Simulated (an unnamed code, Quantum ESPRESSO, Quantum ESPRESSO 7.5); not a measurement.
# H-GeGe-H chair, 1 layer in an electric field

How does H-GeGe-H chair, 1 layer respond to a gate-like field without added charge?

Calculated with Quantum ESPRESSO 7.5; plane-wave DFT, PBE, GBRV ultrasoft pseudopotentials (geometry and cross-check by the unnamed code with PAW datasets; geometry under PBE).

This is a report of a sequence of runs, with most program output left out.

### 1. Set-up

The cell holds 4 atoms: 2 H and 2 Ge. Cell: a = 3.960 Å, b = 3.960 Å, c = 20.820 Å, α = 90.0°, β = 90.0°, γ = 120.0°. Vacuum lies along c.

This sheet is a model structure: its symmetry is held, and its stability is not tested here.

### 2. Geometry from the unnamed code

A relaxation in the unnamed code fixes the structure of this slab for the runs on it.

input.yaml

```yaml
crystal:
  lattice:
    - [3.96, 0.0, 0.0]
    - [-1.98, 3.429460599, 0.0]
    - [0.0, 0.0, 20.82]
  atoms:
    - { symbol: H, position: [0.6666666667, 0.3333333333, 0.4082612872] }
    - { symbol: Ge, position: [0.6666666667, 0.3333333333, 0.4807877041] }
    - { symbol: Ge, position: [0.3333333333, 0.6666666667, 0.5192122959] }
    - { symbol: H, position: [0.3333333333, 0.6666666667, 0.5917387128] }
kpoints:
  mp_grid: { grid: [12, 12, 1] }
hamiltonian:
  xc: pbe
scf:
  occupations: { method: fermi_dirac, width: 0.05 }
  convergence: { dr2_threshold: 1.0e-08 }
efield:
  axis: 3
  dipole_correction: true
  ramp_position: 0.97
  ramp_width: 0.04
relax:
  f_tol: 0.01
  cell: { fix: [c, alpha, beta] }
output:
  write_potential: true
  write_density: true
  volumetric_format: npy
```

The run is started by

```
dft run input.yaml --threads 4 --pin off --max-ram 8192MiB --backend cpu --events-out ev --progress --plain --runs-dir out
```

The job ended after 14 s (4 threads of Arm Neoverse V1, shared host; peak memory 0.53 GiB; 54 s of CPU time).

Relaxation path:

```
step  energy less that of the first step (eV)  largest force component (eV/Å)  pressure (GPa)  volume (Å³)
   1                                   0.0000                          0.7200            0.84       282.75
   2                                  -0.0532                          0.2114            0.36       293.94
   3                                  -0.0543                          0.2192           -0.23       301.25
   4                                  -0.0621                          0.0092           -0.01       298.83
  5*                                  -0.0643                          0.0085            0.00       298.83
```

Relaxation steps marked * repeat the geometry before them on a plane-wave basis chosen anew for their cell, so energy and pressure can jump there.

```
cell as run  before  after  change
      a (Å)   3.960  4.071  +2.8 %
      b (Å)   3.960  4.071  +2.8 %
```

The atoms that moved most (Å, along periodic axes as changes of fractional coordinates times the final cell, across vacuum about the mean position):

```
atom     dx     dy      dz  length
 Ge3  0.000  0.000  -0.032   0.032
 Ge2  0.000  0.000   0.032   0.032
  H4  0.000  0.000   0.009   0.009
  H1  0.000  0.000  -0.009   0.009
```

The relaxed structure:

```xyz
4
Lattice="4.0710 0.0000 0.0000 -2.0355 3.5256 0.0000 0.0000 0.0000 20.8200" Properties=species:S:1:pos:R:3
H     2.0355    1.1752    8.4906
Ge    2.0355    1.1752   10.0422
Ge    0.0000    2.3504   10.7778
H     0.0000    2.3504   12.3294
```

Numbers from this step:

```
free energy                                                      : -8621.3108 eV
Fermi energy                                                     : -2.356 eV
gap by band count                                                : 1.007 eV
symmetry operations                                              : 6
dipole along the normal                                          : -5.72e-6 e·Å
vacuum level at the upper face over a Fermi level inside the gap : 4.419 eV
vacuum level at the lower face over a Fermi level inside the gap : 4.419 eV
```

### 3. Self-consistent run: no field

The zero-field run is the reference. tefield and dipfield are on already, so that all runs share k-points and boundary.

Level of this step: plane-wave DFT, PBE, GBRV ultrasoft pseudopotentials (Quantum ESPRESSO 7.5).

f0.in

```
&control
  prefix = 'f0'
  outdir = './out'
  pseudo_dir = './pseudo'
  calculation = 'scf'
  tprnfor = .true.
  tefield = .true.
  dipfield = .true.
/
&system
  ibrav = 0
  nat = 4
  ntyp = 2
  ecutwfc = 40
  ecutrho = 200
  occupations = 'smearing'
  smearing = 'fd'
  degauss = 0.004
  edir = 3
  emaxpos = 0.97
  eopreg = 0.04
  eamp = 0.0
/
&electrons
  conv_thr = 1e-09
  mixing_beta = 0.4
  electron_maxstep = 120
  mixing_mode = 'plain'
/
ATOMIC_SPECIES
  H   1.0080  h_pbe_v1.4.uspp.F.UPF
  Ge  72.6300  ge_pbe_v1.4.uspp.F.UPF
CELL_PARAMETERS angstrom
  4.07103439621326 0.00000000000000 0.00000000000000
  -2.03551719810663 3.52561920680093 -0.00000000000000
  0.00000000000000 0.00000000000000 20.82000000000000
ATOMIC_POSITIONS crystal
  H   0.666666666667 0.333333333333 0.407809736513
  Ge  0.666666666667 0.333333333333 0.482334949000
  Ge  0.333333333333 0.666666666667 0.517665050931
  H   0.333333333333 0.666666666667 0.592190263555
K_POINTS automatic
  12 12 1 0 0 0
```

The run is started by

```
OMP_NUM_THREADS=1 mpirun -n 4 pw.x -nk 4 -in f0.in > f0.out
```

Read from the output:

- free energy: -5845.0678 eV
- Fermi energy: -2.372 eV
- dipole along the normal: 0 e·Å
- valence top, on the run's zero: -2.900 eV
- conduction bottom, on the run's zero: -1.891 eV
- gap by band count: 1.009 eV

The run needed 11 iterations to bring the estimated error under 1e-09 Ry; the largest force on any atom, held or free, is 0.01 eV/Å.

### 4. Potential by pp.x

The vacuum level is read from the electrostatic potential (plot_num = 11), averaged over planes.

f0.pot.in

```
&inputpp
  prefix = 'f0'
  outdir = './out'
  filplot = 'f0.pot.dat'
  plot_num = 11
/
```

The run is started by

```
OMP_NUM_THREADS=1 mpirun -n 4 pp.x -in f0.pot.in > f0.pot.out
```

Numbers from this step:

```
slope of the potential above                                          : 2.87e-6 eV/Å
upper vacuum line continued to the top atoms, over the valence top    : 4.947 eV
slope of the potential below                                          : -2.22e-6 eV/Å
lower vacuum line continued to the bottom atoms, over the valence top : 4.947 eV
vacuum level at the upper face over the valence top of the mesh       : 4.947 eV
vacuum level at the lower face over the valence top of the mesh       : 4.947 eV
```

The vacuum is flat to 0.1 meV/Å, so its level is well defined. Inside the slab the curve depends on the local part of the pseudopotentials; only the vacuum level has a meaning of its own.

### 5. Bands along a path: no field

The density is frozen and the levels are solved along a path.

f0.bands.in is the input of step 3 with these lines changed:

```diff
@@ -1,7 +1,6 @@
 &control
-  prefix = 'f0'
+  prefix = 'f0.bands'
   outdir = './out'
   pseudo_dir = './pseudo'
-  calculation = 'scf'
-  tprnfor = .true.
+  calculation = 'bands'
   tefield = .true.
@@ -22,8 +21,9 @@
   eamp = 0.0
+  nbnd = 21
 /
 &electrons
-  conv_thr = 1e-09
+  conv_thr = 1e-07
   mixing_beta = 0.4
   electron_maxstep = 120
-  mixing_mode = 'plain'
+  mixing_mode = 'local-TF'
 /
@@ -41,3 +41,7 @@
   H   0.333333333333 0.666666666667 0.592190263555
-K_POINTS automatic
-  12 12 1 0 0 0
+K_POINTS crystal_b
+4
+  0.0000000000 0.0000000000 0.0000000000 14
+  0.5000000000 0.0000000000 0.0000000000 14
+  0.3333333333 0.3333333333 0.0000000000 14
+  0.0000000000 0.0000000000 0.0000000000 1
```

The run is started by

```
cp -r out/f0.save out/f0.bands.save
cp out/f0.xml out/f0.bands.xml
OMP_NUM_THREADS=1 mpirun -n 4 pw.x -nk 4 -in f0.bands.in > f0.bands.out
```

Band numbers count within the set of bands kept for display. The electronic bands at the labelled points (eV, zero at the highest filled level of the SCF mesh; v1 is the highest filled band, c1 the lowest empty one):

```
  point     v4     v3     v2     v1    c1    c2    c3    c4
      Γ  -6.18  -2.43   0.00   0.00  1.01  3.85  4.13  4.13
halfway  -6.42  -2.89  -2.49  -0.89  2.27  4.33  4.47  5.45
      M  -7.65  -3.56  -2.75  -1.48  1.95  3.84  4.75  6.61
halfway  -7.80  -3.43  -2.80  -2.40  3.56  4.02  4.91  5.33
      K  -8.37  -3.17  -3.00  -3.00  4.38  4.59  4.59  6.74
halfway  -6.56  -3.00  -2.59  -1.54  3.68  3.81  4.51  5.30
      Γ  -6.18  -2.43   0.00   0.00  1.01  3.85  4.13  4.13
```

Along this path the valence top lies at Γ and the conduction bottom at Γ.

### 6. Self-consistent run: field 0.1 V/Å

eamp is the field in Hartree atomic units (1 a.u. = 51.42 V/Å). With dipfield on, it is the field in the vacuum beside an isolated sheet. The run starts from the density of the one before.

f1.in is the input of step 3 with these lines changed:

```diff
@@ -1,3 +1,3 @@
 &control
-  prefix = 'f0'
+  prefix = 'f1'
   outdir = './out'
@@ -21,3 +21,3 @@
   eopreg = 0.04
-  eamp = 0.0
+  eamp = 0.00194469
 /
@@ -28,2 +28,3 @@
   mixing_mode = 'plain'
+  startingpot = 'file'
 /
```

The run is started by

```
cp -r out/f0.save out/f1.save
OMP_NUM_THREADS=1 mpirun -n 4 pw.x -nk 4 -in f1.in > f1.out
```

This step gave:

```
free energy                          : -5845.0693 eV
Fermi energy                         : -2.356 eV
dipole along the normal              : 0.03017 e·Å
valence top, on the run's zero       : -2.883 eV
conduction bottom, on the run's zero : -1.875 eV
```

The dipole goes from 0.0000 to 0.0302 e Å, 0.3017 e Å per V/Å.

### 7. Potential by pp.x

f1.pot.in

```
&inputpp
  prefix = 'f1'
  outdir = './out'
  filplot = 'f1.pot.dat'
  plot_num = 11
/
```

The run is started by

```
OMP_NUM_THREADS=1 mpirun -n 4 pp.x -in f1.pot.in > f1.pot.out
```

Read from the output:

```
slope of the potential above                                          : 0.1000 eV/Å
upper vacuum line continued to the top atoms, over the valence top    : 4.949 eV
slope of the potential below                                          : 0.10000 eV/Å
lower vacuum line continued to the bottom atoms, over the valence top : 4.946 eV
```

The slope in the vacuum is 0.100 eV/Å for an applied 0.10 V/Å, as it should be.

### 8. SCF with pw.x: field 0.2 V/Å

f2.in is the input of step 6 with these lines changed:

```diff
@@ -1,3 +1,3 @@
 &control
-  prefix = 'f1'
+  prefix = 'f2'
   outdir = './out'
@@ -21,3 +21,3 @@
   eopreg = 0.04
-  eamp = 0.00194469
+  eamp = 0.00388938
 /
```

The run is started by

```
cp -r out/f0.save out/f2.save
OMP_NUM_THREADS=1 mpirun -n 4 pw.x -nk 4 -in f2.in > f2.out
```

This step gave:

- free energy: -5845.0739 eV
- Fermi energy: -2.340 eV
- dipole along the normal: 0.06036 e·Å
- valence top, on the run's zero: -2.868 eV
- conduction bottom, on the run's zero: -1.860 eV
- gap by band count: 1.008 eV

The dipole goes from 0.0000 to 0.0604 e Å, 0.3018 e Å per V/Å.

### 9. Potential by pp.x

f2.pot.in

```
&inputpp
  prefix = 'f2'
  outdir = './out'
  filplot = 'f2.pot.dat'
  plot_num = 11
/
```

The run is started by

```
OMP_NUM_THREADS=1 mpirun -n 4 pp.x -in f2.pot.in > f2.pot.out
```

Numbers from this step:

| Item | Value |
| --- | --- |
| slope of the potential above | 0.2000 eV/Å |
| upper vacuum line continued to the top atoms, over the valence top | 4.953 eV |
| slope of the potential below | 0.2000 eV/Å |

The slope in the vacuum is 0.200 eV/Å for an applied 0.20 V/Å, as it should be.

### 10. Bands along a path: field 0.2 V/Å

f2.bands.in is the input of step 5 with these lines changed:

```diff
@@ -1,3 +1,3 @@
 &control
-  prefix = 'f0.bands'
+  prefix = 'f2.bands'
   outdir = './out'
@@ -20,3 +20,3 @@
   eopreg = 0.04
-  eamp = 0.0
+  eamp = 0.00388938
   nbnd = 21
```

The run is started by

```
cp -r out/f2.save out/f2.bands.save
cp out/f2.xml out/f2.bands.xml
OMP_NUM_THREADS=1 mpirun -n 4 pw.x -nk 4 -in f2.bands.in > f2.bands.out
```

Band numbers count within the set of bands kept for display. Electronic bands along the path, in eV, zero at the highest filled level of the SCF mesh; v1 is the highest filled band, c1 the lowest empty one:

```
  point     v4     v3     v2     v1    c1    c2    c3    c4
      Γ  -6.18  -2.43   0.00   0.00  1.01  3.60  4.08  4.13
halfway  -6.42  -2.89  -2.49  -0.89  2.27  4.16  4.53  4.76
      M  -7.65  -3.56  -2.74  -1.48  1.95  3.83  4.74  6.61
halfway  -7.80  -3.43  -2.80  -2.40  3.56  4.01  4.91  5.33
      K  -8.35  -3.17  -3.03  -2.97  4.38  4.57  4.59  6.73
halfway  -6.56  -3.00  -2.59  -1.54  3.67  3.80  4.47  4.87
      Γ  -6.18  -2.43   0.00   0.00  1.01  3.60  4.08  4.13
```

Upper empty bands that drop with the field can be states of the vacuum, held by the sawtooth; they depend on the cell's width.

Along this path the valence top lies at Γ and the conduction bottom at Γ.

### 11. Ground state: field 0.4 V/Å

f3.in is the input of step 8 with these lines changed:

```diff
@@ -1,3 +1,3 @@
 &control
-  prefix = 'f2'
+  prefix = 'f3'
   outdir = './out'
@@ -21,3 +21,3 @@
   eopreg = 0.04
-  eamp = 0.00388938
+  eamp = 0.00777876
 /
```

The run is started by

```
cp -r out/f0.save out/f3.save
OMP_NUM_THREADS=1 mpirun -n 4 pw.x -nk 4 -in f3.in > f3.out
```

This step gave:

* free energy: -5845.0920 eV
* Fermi energy: -2.314 eV
* dipole along the normal: 0.1209 e·Å
* valence top, on the run's zero: -2.840 eV
* conduction bottom, on the run's zero: -1.834 eV
* gap by band count: 1.006 eV

The dipole goes from 0.0000 to 0.1209 e Å, 0.3022 e Å per V/Å.

### 12. Electrostatic potential

f3.pot.in

```
&inputpp
  prefix = 'f3'
  outdir = './out'
  filplot = 'f3.pot.dat'
  plot_num = 11
/
```

The run is started by

```
OMP_NUM_THREADS=1 mpirun -n 4 pp.x -in f3.pot.in > f3.pot.out
```

This step gave:

| Item | Value |
| --- | --- |
| slope of the potential above | 0.4000 eV/Å |
| upper vacuum line continued to the top atoms, over the valence top | 4.963 eV |
| slope of the potential below | 0.4000 eV/Å |
| lower vacuum line continued to the bottom atoms, over the valence top | 4.952 eV |

The slope in the vacuum is 0.400 eV/Å for an applied 0.40 V/Å, as it should be.

Each curve counts from the valence top of its own run.

The runs together. Potential energy against z:

```
z (Å)  potential at 0 V/Å (eV)  potential at 0.1 V/Å (eV)  potential at 0.2 V/Å (eV)  potential at 0.4 V/Å (eV)
    0                     4.95                       4.52                       4.10                       3.26
    1                     4.95                       4.20                       3.45                       1.96
    2                     4.95                       4.30                       3.65                       2.36
    3                     4.95                       4.40                       3.85                       2.76
    4                     4.95                       4.50                       4.05                       3.16
    5                     4.95                       4.60                       4.25                       3.56
    6                     4.95                       4.70                       4.45                       3.95
    7                     4.92                       4.77                       4.61                       4.32
    8                     4.32                       4.25                       4.19                       4.06
    9                     2.61                       2.59                       2.57                       2.53
   10                    -7.17                      -7.17                      -7.17                      -7.17
   11                    -5.58                      -5.58                      -5.58                      -5.58
   12                     3.01                       3.04                       3.07                       3.12
   13                     4.58                       4.66                       4.74                       4.91
   14                     4.93                       5.10                       5.27                       5.62
   15                     4.95                       5.22                       5.49                       6.03
   16                     4.95                       5.32                       5.69                       6.43
   17                     4.95                       5.42                       5.89                       6.83
   18                     4.95                       5.52                       6.09                       7.23
   19                     4.95                       5.62                       6.29                       7.63
   20                     4.95                       5.72                       6.49                       8.03
```

### 13. Band structure: field 0.4 V/Å

f3.bands.in is the input of step 10 with these lines changed:

```diff
@@ -1,3 +1,3 @@
 &control
-  prefix = 'f2.bands'
+  prefix = 'f3.bands'
   outdir = './out'
@@ -20,3 +20,3 @@
   eopreg = 0.04
-  eamp = 0.00388938
+  eamp = 0.00777876
   nbnd = 21
```

The run is started by

```
cp -r out/f3.save out/f3.bands.save
cp out/f3.xml out/f3.bands.xml
OMP_NUM_THREADS=1 mpirun -n 4 pw.x -nk 4 -in f3.bands.in > f3.bands.out
```

Band numbers count within the set of bands kept for display. The electronic bands at the labelled points (eV, zero at the highest filled level of the SCF mesh; v1 is the highest filled band, c1 the lowest empty one):

```
  point     v4     v3     v2     v1    c1    c2    c3    c4
      Γ  -6.18  -2.43   0.00   0.00  1.01  2.74  3.58  4.13
halfway  -6.42  -2.90  -2.48  -0.89  2.26  3.48  4.12  4.62
      M  -7.65  -3.56  -2.74  -1.48  1.95  3.82  4.71  5.78
halfway  -7.80  -3.43  -2.80  -2.39  3.56  4.00  4.88  5.32
      K  -8.34  -3.17  -3.07  -2.93  4.37  4.55  4.59  6.70
halfway  -6.56  -3.01  -2.58  -1.54  3.57  3.74  3.89  4.48
      Γ  -6.18  -2.43   0.00   0.00  1.01  2.74  3.58  4.13
```

Upper empty bands that drop with the field can be states of the vacuum, held by the sawtooth; they depend on the cell's width.

Along this path the valence top lies at Γ and the conduction bottom at Γ.

### 14. Density by pp.x

The density shows how far the electrons spill into the vacuum.

f0.rho.in

```
&inputpp
  prefix = 'f0'
  outdir = './out'
  filplot = 'f0.rho.dat'
  plot_num = 0
/
```

The run is started by

```
OMP_NUM_THREADS=1 mpirun -n 4 pp.x -in f0.rho.in > f0.rho.out
```

Read from the output:

- electrons by integration: 30.00 e

Mean over planes. Valence density, planar mean against z:

z (Å), valence density, planar mean (e/Å³) and a bar:
```
      6.0       0.00 
      6.5       0.00 
      7.0       0.00 
      7.5       0.01 
      8.0       0.03 #
      8.5       0.09 ##
      9.0       0.11 ##
      9.5       0.24 #####
     10.0       1.39 ##############################
     10.5       1.01 ######################
     11.0       0.93 ####################
     11.5       0.16 ###
     12.0       0.10 ##
     12.5       0.07 ##
     13.0       0.02 
     13.5       0.00 
     14.0       0.00 
     14.5       0.00 
     15.0       0.00
```

Valence density in the ca plane at fractional y = 0.333, with atoms of H and Ge within 0.2 Å of it. It is the smooth field of the valence electrons, not physical close to the nuclei.

Ten steps, logarithmic in the rise over the least value, from '0' (0 e/Å³) to '9' (33 e/Å³), each cell a mean:
```
00000000000000000000000111110000000000000000
00000000000000000000111233210000000000000000
00000000000000000001222487310000000000000000
00000000000000000001332599410000000000000000
00000000000000000001222376310000000000000000
00000000000000000000011122110000000000000000
00000000000000000000000011110000000000000000
00000000000000000000000001100000000000000000
00000000000000000000000001100000000000000000
00000000000000000000000001100000000000000000
00000000000000000000000001100000000000000000
```
Columns run along c (16.0 Å, from fractional 0.06 to 0.83 of the cell), rows up along a (4.1 Å). Atoms in or near the plane, at fractional coordinates: H at (0.41, 0.67), Ge at (0.48, 0.67).

The density integrates to 30.000 electrons, as the 30 of the input ask.

### 15. Density by pp.x

f2.rho.in

```
&inputpp
  prefix = 'f2'
  outdir = './out'
  filplot = 'f2.rho.dat'
  plot_num = 0
/
```

The run is started by

```
OMP_NUM_THREADS=1 mpirun -n 4 pp.x -in f2.rho.in > f2.rho.out
```

[end of part 1 of 2]

[Logs are printed without paths, hosts, clocks, repeated set-up lines and the standing remarks that a program may print on its own settings, such as how far it seeks lower states.]

[Hosts, paths, dates, database ids (printed as entryN), source tags and the programs' standing remarks are cut or masked in the printed files.]

[Maps of the electrostatic potential energy from the unnamed code leave out the sawtooth potential of an applied field or a dipole correction, so their vacuum need not be flat; planar profiles and work functions include it.]
